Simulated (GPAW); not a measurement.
# Calculated records

## Ballistic transport through an Al chain with one Zn atom in line, cheap and dear

The cell holds 13 atoms: 12 Al and 1 Zn. Its edges and angles: a = 9.000 Å, b = 9.000 Å, c = 31.393 Å, α = 90.0°, β = 90.0°, γ = 90.0°. Regions: left lead, 6 atoms (6 Al); channel, 1 atom (1 Zn); right lead, 6 atoms (6 Al). Vacuum lies along a and b. The structure is stacked along c, and the current runs across the ab planes.

| Item | Value |
| --- | --- |
| method | GPAW LCAO, PAW setups; Landauer transmission from Green's functions with principal layers (ASE), zero bias (and 1 further level or step) |
| program | GPAW 26.7.0 |
| settings of one run | DZP basis, PBE, grid spacing 0.2 Å, smearing width 0.1 eV, energies (-2, 2, 0.05) eV, broadening 0.0001 eV, 1×1×3 SCF mesh, 12 k-points along the leads, period 9.6 Å, temperature 500 K, bias (0.1, 0.2, 0.5, 1, 1.5, 2) V |
| cost | 6 runs, 2.3 min in all on 1 thread of Arm Neoverse V2, shared host (the runs of this entry) |
| notes | The geometry was built from estimated bond lengths and not relaxed, so the numbers describe this model structure. The currents use the zero-bias T(E) throughout, which holds only while the bias is small against the distance to the nearest feature. |
| conductance | 1.15 G₀ |
| transmission at the Fermi level, mean of the spins | 1.18 |
| thermopower | -7.05 μV/K |

In the dzp basis the junction conducts 1.15 G₀ at 500 K, with T = 1.18 a spin at the Fermi level; the szp basis reaches that conductance within 10 %. At the Fermi level two eigenchannels carry the current (0.59 and 0.59).

[Hosts, paths, dates, database ids (printed as entryN), source tags and the programs' standing remarks are cut or masked in the printed files.]
